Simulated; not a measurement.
**I(V) of Sc(0001) / 5.5 Å vacuum / Zr(0001)**

Aim: the current through Sc(0001) / 5.5 Å vacuum / Zr(0001) against voltage, with the density solved under bias.

Main program and level: unnamed code; plane-wave DFT, LDA, PAW files; density and current solved under bias between two reservoirs (Landauer), atoms on ideal sites; PAW set soft_1.

## 1. The starting structure

The cell holds 20 atoms: 10 Sc and 10 Zr. Cell: a = 3.309 Å, b = 3.309 Å, c = 65.305 Å, α = 90.0°, β = 90.0°, γ = 120.0°. It derives from Sc and Zr. Regions: left lead, 10 atoms (10 Sc); right lead, 10 atoms (10 Zr). Vacuum lies along c.

## 2. Current against voltage

The density is solved on a 7×7 mesh with one point along the slab's normal, since vacuum closes the cell; the transmission takes a finer 14×14 mesh, because tunnelling weighs small parts of the zone. The current is taken at 300 K, and the energy step of 0.036 eV resolves that Fermi function; the density is filled with the wider smearing of 0.1 eV, which the coarser mesh needs. The outer part of each lead acts as a reservoir. Both signs of the bias are run because the two electrodes differ.

input.yaml reads:

```yaml
crystal:
  lattice:
    - [3.3088, 0.0, 0.0]
    - [-1.6544, 2.865504856, 0.0]
    - [0.0, 0.0, 65.3047827314]
  atoms:
    - { symbol: Sc, position: [0.3333333333, 0.6666666667, 0.1071896989] }
    - { symbol: Sc, position: [0.6666666667, 0.3333333333, 0.1475236514] }
    - { symbol: Sc, position: [0.3333333333, 0.6666666667, 0.1878576038] }
    - { symbol: Sc, position: [0.6666666667, 0.3333333333, 0.2281915562] }
    - { symbol: Sc, position: [0.3333333333, 0.6666666667, 0.2685255086] }
    - { symbol: Sc, position: [0.6666666667, 0.3333333333, 0.3088594611] }
    - { symbol: Sc, position: [0.3333333333, 0.6666666667, 0.3491934135] }
    - { symbol: Sc, position: [0.6666666667, 0.3333333333, 0.3895273659] }
    - { symbol: Sc, position: [0.3333333333, 0.6666666667, 0.4298613184] }
    - { symbol: Sc, position: [0.6666666667, 0.3333333333, 0.4701952708] }
    - { symbol: Zr, position: [0.6666666667, 0.3333333333, 0.5544157485] }
    - { symbol: Zr, position: [0.3333333333, 0.6666666667, 0.5920151432] }
    - { symbol: Zr, position: [0.6666666667, 0.3333333333, 0.629614538] }
    - { symbol: Zr, position: [0.3333333333, 0.6666666667, 0.6672139327] }
    - { symbol: Zr, position: [0.6666666667, 0.3333333333, 0.7048133274] }
    - { symbol: Zr, position: [0.3333333333, 0.6666666667, 0.7424127222] }
    - { symbol: Zr, position: [0.6666666667, 0.3333333333, 0.7800121169] }
    - { symbol: Zr, position: [0.3333333333, 0.6666666667, 0.8176115116] }
    - { symbol: Zr, position: [0.6666666667, 0.3333333333, 0.8552109063] }
    - { symbol: Zr, position: [0.3333333333, 0.6666666667, 0.8928103011] }
kpoints:
  mp_grid: { grid: [7, 7, 1] }
hamiltonian:
  xc: lda
  pseudopotentials: { kind: paw, paw: { folder: soft_1 }, xc_functional: pbe }
scf:
  occupations: { method: fermi_dirac, width: 0.1 }
  max_iter: 80
output:
  current_voltage:
    leads: [[4, 6], [14, 16]]
    bias: [0.8, -0.8, 1.6, -1.6]
    kmesh: [14, 14]
    de: 0.036
    electrode_ends: [9, 10]
  write_potential: true
  write_density: true
  volumetric_format: npy
  elf: true
```

Launch:

```sh
dft run input.yaml --threads 4 --pin off --max-ram 15360MiB --backend cpu --events-out ev --progress --plain --runs-dir out
```

Numbers of over 12 decimals in the logs are rounded to 6 here.

What it wrote:

```text
Engine: dft, x86_64-unknown-linux-gnu
Pseudopotentials: kind: paw
Pseudopotential: Sc, paw, valence charge 11, recommended cutoff 420 eV (normal), soft_1/Sc.paw
Pseudopotential: Zr, paw, valence charge 12, recommended cutoff 420 eV (normal), soft_1/Zr.paw
Functional definition: SPW92
  exchange = slater_x
  correlation = pw_c
Crystal: 20 atoms, lattice volume = 619.180 Å³
Basis set: ecut = 420 eV, 12291 PW (Γ)
Bands: 138, of which v1, the nominal top of the filled ones, is band 115 counted from 1 (114 counted from 0)
Symmetry: 6 space group operations
Space group: P3m1 (ITA 156), of the structure as read, at distance tolerance 8.5e-5 Å
k-points: 8 of 49 (time reversal used)
Non-local potential: Sc, projectors of the file, l = 0: 3, l = 1: 2, l = 2: 3, l = 3: 1
Non-local potential: Zr, projectors of the file, l = 0: 3, l = 1: 2, l = 2: 2, l = 3: 1
PAW form: soft (Blöchl's): semilocal exchange-correlation on the pseudo side does not see the compensation charge
PAW frozen core: Sc, regenerated for the run's functional, and the local potential with it (the file was generated under x = pbe(κ = 0.804, μ = 0.219515), c = pbe(β = 0.066725))
PAW frozen core: Zr, regenerated for the run's functional, and the local potential with it (the file was generated under x = pbe(κ = 0.804, μ = 0.219515), c = pbe(β = 0.066725))
PAW one-centre angular grid: Sc, 590 points (default); XC on 64 Gauss nodes
PAW one-centre angular grid: Zr, 590 points (default); XC on 64 Gauss nodes
Initial wavefunctions: pseudopotential atomic-orbital guess
Functional: x = slater, c = lda
SCF iter   1: F=—  HF=-61669.776387 eV  |F-HF|=—  |Δ(HF+E_count)|=         —  Δρ=4.12e-2  dr2=2.32e3  ethr=3.10e-3  ⟨swp⟩=10.9  Hψ=4908  notcnv=0
preconditioner: auto → LDOS  [metal: Δε(μ)=0.014 eV  Ē_g=2.494 eV  σ=0.100 eV  W_gap=0.04  n_scr=138 (ndim 8)  ℏωp=12.5 eV  f_vac=0.172  D(μ)=32.01/eV (n_scr^D=332)  β→1.0]
SCF iter   2: F=—  HF=-61679.658258 eV  |F-HF|=—  |Δ(HF+E_count)|=    9.88e0  Δρ=8.07e-2  dr2=2.04e3  ethr=3.10e-3  ⟨swp⟩=15.9  Hψ=10521  notcnv=0  defer=1
SCF iter   3: F=—  HF=-61664.253224 eV  |F-HF|=—  |Δ(HF+E_count)|=    1.54e1  Δρ=3.47e-2  dr2=4.32e2  ethr=3.10e-3  ⟨swp⟩=12.0  Hψ=4346  notcnv=0  defer=3
SCF iter   4: F=—  HF=-61663.709457 eV  |F-HF|=—  |Δ(HF+E_count)|=   5.44e-1  Δρ=1.38e-2  dr2=1.95e2  ethr=3.10e-3  ⟨swp⟩=9.4  Hψ=4147  notcnv=0  defer=3
SCF iter   5: F=—  HF=-61660.979496 eV  |F-HF|=—  |Δ(HF+E_count)|=    2.73e0  Δρ=7.51e-3  dr2=7.25e0  ethr=3.10e-3  ⟨swp⟩=10.1  Hψ=3400  notcnv=0  defer=1
SCF iter   6: F=—  HF=-61660.845910 eV  |F-HF|=—  |Δ(HF+E_count)|=   1.34e-1  Δρ=4.22e-3  dr2=1.89e0  ethr=3.10e-3  ⟨swp⟩=2.4  Hψ=1240  notcnv=0
[...]
bias -1.6 V, iteration 12: dr2 2.86e-6 eV, mean Fermi level 7.9178 eV
bias -1.6 V, iteration 13: dr2 3.88e-7 eV, mean Fermi level 7.9178 eV
bias -1.6 V, iteration 14: dr2 8.93e-8 eV, mean Fermi level 7.9178 eV
transmission: 98 of 912 steps passed
transmission: 190 of 912 steps passed
[...]
transmission: 912 of 912 steps passed
WARN: The output density's exchange-correlation potential varies sharply where the density is thin. Do not read a vacuum level from v_tot or v_xc, or from such a field of the output density. On a cell that repeats whose density bears no net charge and no dipole along the vacuum's axis use v_es (v_loc + v_h of the components); under efield.dipole_correction with no amplitude use v_es + v_field, which holds any externa [...]
SCF converged after 17 iterations
Free energy (F): -61660.771114 eV
Harris-Foulkes:  -61660.771114 eV  (|F-HF|=1.18e-8)
Internal energy: -61659.650800 eV  (E = F + TS)
E sigma→0 (E₀):  -61660.210957 eV
Entropy (-TS):   -1.120314 eV (-56.016 meV/atom)
Fermi energy:    7.857531 eV
--- Per-component energies (eV) ---
  E_band       = -3523.256762
  E_kinetic    = 5206.845386
  E_local      = -161578.825015  (includes V_loc(G=0)·N_el)
  E_nonlocal   = 2260.869205
  E_hartree    = 78074.559037
  E_xc         = -2365.733390
  E_vxc        = -2850.199617  (∫ρ·V_xc dr)
  E_paw        = -38037.544075  (= ΣΔE_a)
  E_vpaw       = -2711.092723  (= ΣTr[D̂ρ^β])
  E_aug_tail   = 0.000038  (compensation charges beyond the density's cutoff)
  E_ewald      = 54773.424782
  E_core_change = 6.753233  (= ΣΔE_core)
  E_smearing   = -1.120314  (= −TS)
  E_closure    = -0.000000  (closes the sum)
  Σ components = -61660.771114   (vs F -61660.771114, Δ=0.00e0)
--- Band table (eV; the first three rows and the last of 8) ---
  k-point 0: bands = [... 111 lower, 8.3754, 8.3754, 8.3826, 8.4001, 8.4001, 8.5201, 8.5427, 8.5427, ... 19 higher]
  k-point 1: bands = [... 111 lower, 8.0322, 8.0494, 8.1612, 8.2451, 8.3425, 8.4350, 8.4900, 8.5457, ... 19 higher]
  k-point 2: bands = [... 111 lower, 7.6526, 7.7407, 7.7808, 7.8518, 7.9705, 8.1076, 8.1539, 8.2071, ... 19 higher]
  k-point 7: bands = [... 111 lower, 7.5031, 7.5917, 7.6312, 7.6853, 7.7376, 7.7789, 7.8023, 7.8082, ... 19 higher]
--- Current–voltage curve ---
  leads      : [4, 6] from 7.00 to 30.71 and [14, 16] from 36.21 to 58.30 Å, reservoirs outside 22.09 and 44.24
  electrodes : end at 30.71 and 36.21 Å
  density    : 367 bands, filled at a thermal energy of 1.000e-1 eV; current at 300 K
  bias (V)   current (A)   every other point   every other energy   edges, levels   drop (V)   electrons moved   misfit (meV)   iterations
        +0      0.0000e0            0.0000e0             0.0000e0        0.0000e0     +0.000            0.00e0           59.0   7
      +0.8     4.1534e-6           4.6155e-6            4.1463e-6       3.3220e-8     +0.733           1.21e-2          105.1   12
      -0.8    -6.6290e-6          -6.4695e-6           -6.6598e-6       1.1293e-5     -0.696           2.44e-3           68.5   24
      +1.6     5.7935e-6           6.5957e-6            5.7693e-6       2.7173e-7     +1.491           3.27e-2          129.0   15
      -1.6    -8.5818e-6          -9.4867e-6           -8.5350e-6       4.5431e-7     -1.441          -1.46e-2           98.1   14
  At 0 V the conductance is 1.7440e-6 S, 1.8394e13 S/m².
```

It took 33 min on 4 threads of Intel Xeon Platinum 8259CL at 2.50GHz (Skylake/Cascade Lake), shared host; peak memory 5.3 GiB; 1.8 h of CPU time.

Numbers from this step:

```
free energy                               : -61660.7711 eV
energy at zero smearing                   : -61660.2110 eV
Fermi energy                              : 7.858 eV
conductance at 0 V                        : 1.84e13 S/m²
conductance at 0 V per cell               : 0.02251 G₀
current at 0.8 V                          : 4.15e-6 A
voltage drop at 0.8 V                     : 0.7326 V
current at -0.8 V                         : -6.63e-6 A
voltage drop at -0.8 V                    : -0.6964 V
current at 1.6 V                          : 5.79e-6 A
voltage drop at 1.6 V                     : 1.491 V
current at -1.6 V                         : -8.58e-6 A
voltage drop at -1.6 V                    : -1.441 V
cell area                                 : 9.481 Å²
I/V at the lowest positive bias, per cell : 0.06701 G₀
```

Cell area 9.481 Å². The current through one cell, I by bias:

| bias (V) | current through one cell, I (μA) |
| --- | --- |
| -1.60 | -8.58 |
| -0.80 | -6.63 |
| 0.00 | 0 |
| 0.80 | 4.15 |
| 1.60 | 5.79 |

Curves for up to five of the biases; the window between the two Fermi levels is ±V/2. The transmission per spin, zone mean by energy, zero at the mean Fermi level; read off at these points:

| energy (eV) | 0 V | 0.8 V | -0.8 V | 1.6 V | -1.6 V |
| --- | --- | --- | --- | --- | --- |
| -1.080 | - | - | - | 0.0933 | 0.00751 |
| -1.008 | - | - | - | 0.0697 | 0.0122 |
| -0.900 | - | - | - | 0.0412 | 0.0304 |
| -0.828 | - | - | - | 0.0426 | 0.0144 |
| -0.720 | - | - | - | 0.0239 | 0.0936 |
| -0.648 | - | 0 | 0.0771 | 0.00916 | 0.0594 |
| -0.576 | - | 0.00287 | 0.112 | 0.0102 | 0.0709 |
| -0.468 | - | 0.00357 | 0.155 | 0.0309 | 0.141 |
| -0.396 | - | 0.00383 | 0.192 | 0.0511 | 0.0824 |
| -0.288 | 0.0158 | 0.00859 | 0.265 | 0.0611 | 0.0975 |
| -0.216 | 0.00918 | 0.00287 | 0.212 | 0.0510 | 0.107 |
| -0.144 | 0.0125 | 0.0146 | 0.0870 | 0.0432 | 0.100 |
| -0.036 | 0.0241 | 0.0479 | 0.0930 | 0.0276 | 0.0797 |
| 0.000 | 0.0227 | 0.0668 | 0.0751 | 0.0285 | 0.0653 |
| 0.036 | 0.0217 | 0.0872 | 0.0755 | 0.0258 | 0.0453 |
| 0.144 | 0.0228 | 0.0989 | 0.0447 | 0.0108 | 0.00841 |
| 0.180 | 0.0357 | 0.125 | 0.0475 | 0.0130 | 0.0352 |
| 0.216 | 0.0192 | 0.137 | 0.0734 | 0.0263 | 0.0328 |
| 0.288 | 0.0676 | 0.122 | 0.113 | 0.0197 | 0.0278 |
| 0.396 | - | 0.176 | 0.0835 | 0.0229 | 0.0465 |
| 0.468 | - | 0.205 | 0.0752 | 0.0658 | 0.0352 |
| 0.576 | - | 0.109 | 0.101 | 0.127 | 0.0649 |
| 0.648 | - | 0.137 | 0.0976 | 0.110 | 0.0619 |
| 0.720 | - | - | - | 0.105 | 0.0292 |
| 0.828 | - | - | - | 0.0968 | 0.0594 |
| 0.900 | - | - | - | 0.0587 | 0.0690 |
| 1.008 | - | - | - | 0.0332 | 0.0486 |
| 1.080 | - | - | - | 0.0301 | 0.0808 |

Open channels of the leads at 0 V, zone mean against energy, zero at the Fermi level:

| energy (eV) | channels left | channels right |
| --- | --- | --- |
| -0.288 | 0.934 | 0.429 |
| -0.252 | 1.07 | 0.184 |
| -0.216 | 1.13 | 0.306 |
| -0.180 | 1.16 | 0.306 |
| -0.144 | 1.22 | 0.306 |
| -0.108 | 1.35 | 0.490 |
| -0.072 | 1.38 | 0.459 |
| -0.036 | 1.38 | 0.520 |
| 0.000 | 1.5 | 0.520 |
| 0.036 | 1.41 | 0.612 |
| 0.072 | 1.38 | 0.673 |
| 0.108 | 1.32 | 0.735 |
| 0.144 | 1.32 | 0.842 |
| 0.180 | 0.949 | 1.24 |
| 0.216 | 0.551 | 1.15 |
| 0.252 | 0.551 | 1.18 |
| 0.288 | 0.673 | 1.18 |

Table of Hartree potential energy less that at 0 V, planar mean by z:

| z (Å) | 0.8 V (eV) | -0.8 V (eV) | 1.6 V (eV) | -1.6 V (eV) |
| --- | --- | --- | --- | --- |
| 0.0 | 0.00349 | 0.0163 | 0.00795 | 0.0545 |
| 2.5 | 0.221 | -0.203 | 0.445 | -0.384 |
| 5.0 | 0.398 | -0.385 | 0.799 | -0.748 |
| 7.5 | 0.394 | -0.380 | 0.789 | -0.741 |
| 10.0 | 0.393 | -0.380 | 0.787 | -0.740 |
| 12.5 | 0.392 | -0.379 | 0.785 | -0.738 |
| 15.0 | 0.389 | -0.375 | 0.782 | -0.733 |
| 17.5 | 0.381 | -0.368 | 0.772 | -0.719 |
| 20.0 | 0.372 | -0.355 | 0.757 | -0.691 |
| 22.5 | 0.366 | -0.348 | 0.745 | -0.687 |
| 25.0 | 0.361 | -0.350 | 0.729 | -0.687 |
| 27.5 | 0.336 | -0.316 | 0.690 | -0.659 |
| 30.0 | 0.294 | -0.255 | 0.637 | -0.608 |
| 32.5 | 0.0494 | 0.0303 | 0.252 | -0.657 |
| 35.0 | -0.300 | 0.0700 | -0.762 | 0.435 |
| 37.5 | -0.301 | 0.228 | -0.670 | 0.497 |
| 40.0 | -0.365 | 0.324 | -0.748 | 0.690 |
| 42.5 | -0.366 | 0.351 | -0.745 | 0.734 |
| 45.0 | -0.374 | 0.369 | -0.756 | 0.754 |
| 47.5 | -0.385 | 0.388 | -0.781 | 0.806 |
| 50.0 | -0.398 | 0.403 | -0.801 | 0.833 |
| 52.5 | -0.404 | 0.414 | -0.809 | 0.850 |
| 55.0 | -0.406 | 0.419 | -0.812 | 0.858 |
| 57.5 | -0.408 | 0.421 | -0.814 | 0.861 |
| 60.0 | -0.410 | 0.426 | -0.822 | 0.872 |
| 62.5 | -0.241 | 0.262 | -0.483 | 0.546 |
| 65.0 | -0.0232 | 0.0431 | -0.0455 | 0.108 |

ELF in the ca plane at fractional y = 0.333, with atoms of Sc and Zr within 0.2 Å of it. It is the smooth field of the valence electrons, not physical close to the nuclei.

Ten even steps from '0' (0.05) to '9' (0.77), each cell a mean:
```
64113311124212553001110111014775223221232257
78513666676127778200100010049989426655642698
16713799996147328400000000069549627988853883
47613777886137558400000000059769626877743796
76213433345215775100110110027997324433432489
21123211113321221012110122112442232222122134
12453112102553212333211123332223431244223322
23563112201565333443211134443234531244224432
01243101102431111122211123211122232122123211
```
Columns run along c (16.0 Å, from fractional 0.39 to 0.63 of the cell), rows up along a (3.3 Å). Atoms in or near the plane, at fractional coordinates: Sc at (0.47, 0.67), Zr at (0.55, 0.67), Zr at (0.63, 0.67).

Valence density in the ca plane at fractional y = 0.333, with atoms of Sc and Zr within 0.2 Å of it. It is the smooth field of the valence electrons, not physical close to the nuclei.

Ten steps, logarithmic in the rise over the least value, from '0' (0.0 e/Å³) to '9' (8.3 e/Å³), each cell a mean:
```
54211112211123553100000000124565322222222356
87521111111236886310000000136887422222223578
99631111111248998410000000147888532222223688
98621111111247997310000000147887532222223688
76421112211125775200000000135776422222222467
33211122221122332100000000113443222233222234
11111223321111111100000000011222222344322222
11111233321111111100000000011222222344322222
22111122221112221100000000012332222333322223
```
Columns run along c (16.0 Å, from fractional 0.39 to 0.63 of the cell), rows up along a (3.3 Å). Atoms in or near the plane, at fractional coordinates: Sc at (0.47, 0.67), Zr at (0.55, 0.67), Zr at (0.63, 0.67).

Electrostatic potential energy in the ca plane at fractional y = 0.333, with atoms of Sc and Zr within 0.2 Å of it. With pseudopotentials it is smooth inside the atoms' cores, unlike the true potential.

Ten even steps from '0' (-50 eV) to '9' (12 eV), each cell a mean:
```
56899999999987657899999999986446899988998754
13689999999974114789999999873002689999998510
01489999999862002689999999861000489999998300
01589999999973003789999999861001589999998400
35789999999986446899999999974224799999998632
78899988899998778999999999988667899888899876
99999987789999999999999999999889998766899998
99999887789999999999999999999999998766789999
88999988889999888999999999998888999877899988
```
Columns run along c (16.0 Å, from fractional 0.39 to 0.63 of the cell; values clipped at the 3rd and 97th percentile), rows up along a (3.3 Å). Atoms in or near the plane, at fractional coordinates: Sc at (0.47, 0.67), Zr at (0.55, 0.67), Zr at (0.63, 0.67).

The biased cycles converged, and the potential of a lead differs from one period to the next by at most 129 meV, more than the few hundredths of an eV wanted.

By hand: at 1.6 V the transmission averages 0.0480 per spin between −V/2 and V/2, so I ≈ G0 T V = 7.748×10⁻⁵ S × 0.0480 × 1.6 V = 5.9e-6 A, against 5.8e-6 A from the program's sum.

## 3. Slope of the curve

This step: plane-wave DFT, LDA, PAW files; density and current solved under bias between two reservoirs (Landauer), differences of the sweep; PAW set soft_1.

Table of dI/dV by differences by bias:

| bias (V) | dI/dV by differences (G0 a cell) |
| --- | --- |
| -1.200 | 0.0315 |
| -0.400 | 0.107 |
| 0.400 | 0.0670 |
| 1.200 | 0.0265 |

Rectification, by row:

| \|V\| (V) | I(+V) / \|I(-V)\| |
| --- | --- |
| 0.8 | 0.6266 |
| 1.6 | 0.6751 |

## 4. Summary of results

- conductance at 0 V: 1.8e13 S/m²
- current density at -1.6 V: -9.05e13 A/m²
- current density at -0.8 V: -6.99e13 A/m²
- current density at 0.8 V: 4.38e13 A/m²
- current density at 1.6 V: 6.11e13 A/m²
- voltage drop at 1.6 V: 1.49 V

The junction passes 6.1e13 A/m² at 1.6 V and has a conductance of 1.8e13 S/m² at 0 V. With 0.023 G0 per surface cell the junction is in the tunnelling regime. 93.2 % of the bias falls between the cuts in the two leads at 1.6 V, the rest at the reservoirs. From 0.8 to 1.6 V in size, I/V changes by a factor of 0.70 on the positive branch (sublinear) and 0.65 on the negative one (sublinear). The conductance at 0 V is 0.34 times I/V at 0.8 V: the window of that bias is wider than the energies solved at 0 V, so the cause isn't traced. At ±1.6 V the current is 1.5 times larger when the upper lead has the higher Fermi level, and the half mesh gives the same sense (1.4). The leads' potential fails to repeat by up to 129 meV, more than the few hundredths of an eV wanted. The program's estimate of what unresolved edges and levels may hide is 1.7 times the current at worst; it passes a fifth at -0.8 V, so those currents, and ratios taken from them, are uncertain by as much. On every other k-point the current differs by up to 14 % (at 1.6 V), so the mesh isn't converged. Zr(0001) is stretched by 2.4 % in plane to fit Sc(0001), at its own atomic volume.

[Logs are printed without paths, hosts, clocks, repeated set-up lines and the standing remarks that a program may print on its own settings, such as how far it seeks lower states.]

[Hosts, paths, dates, database ids (printed as entryN), source tags and the programs' standing remarks are cut or masked in the printed files.]
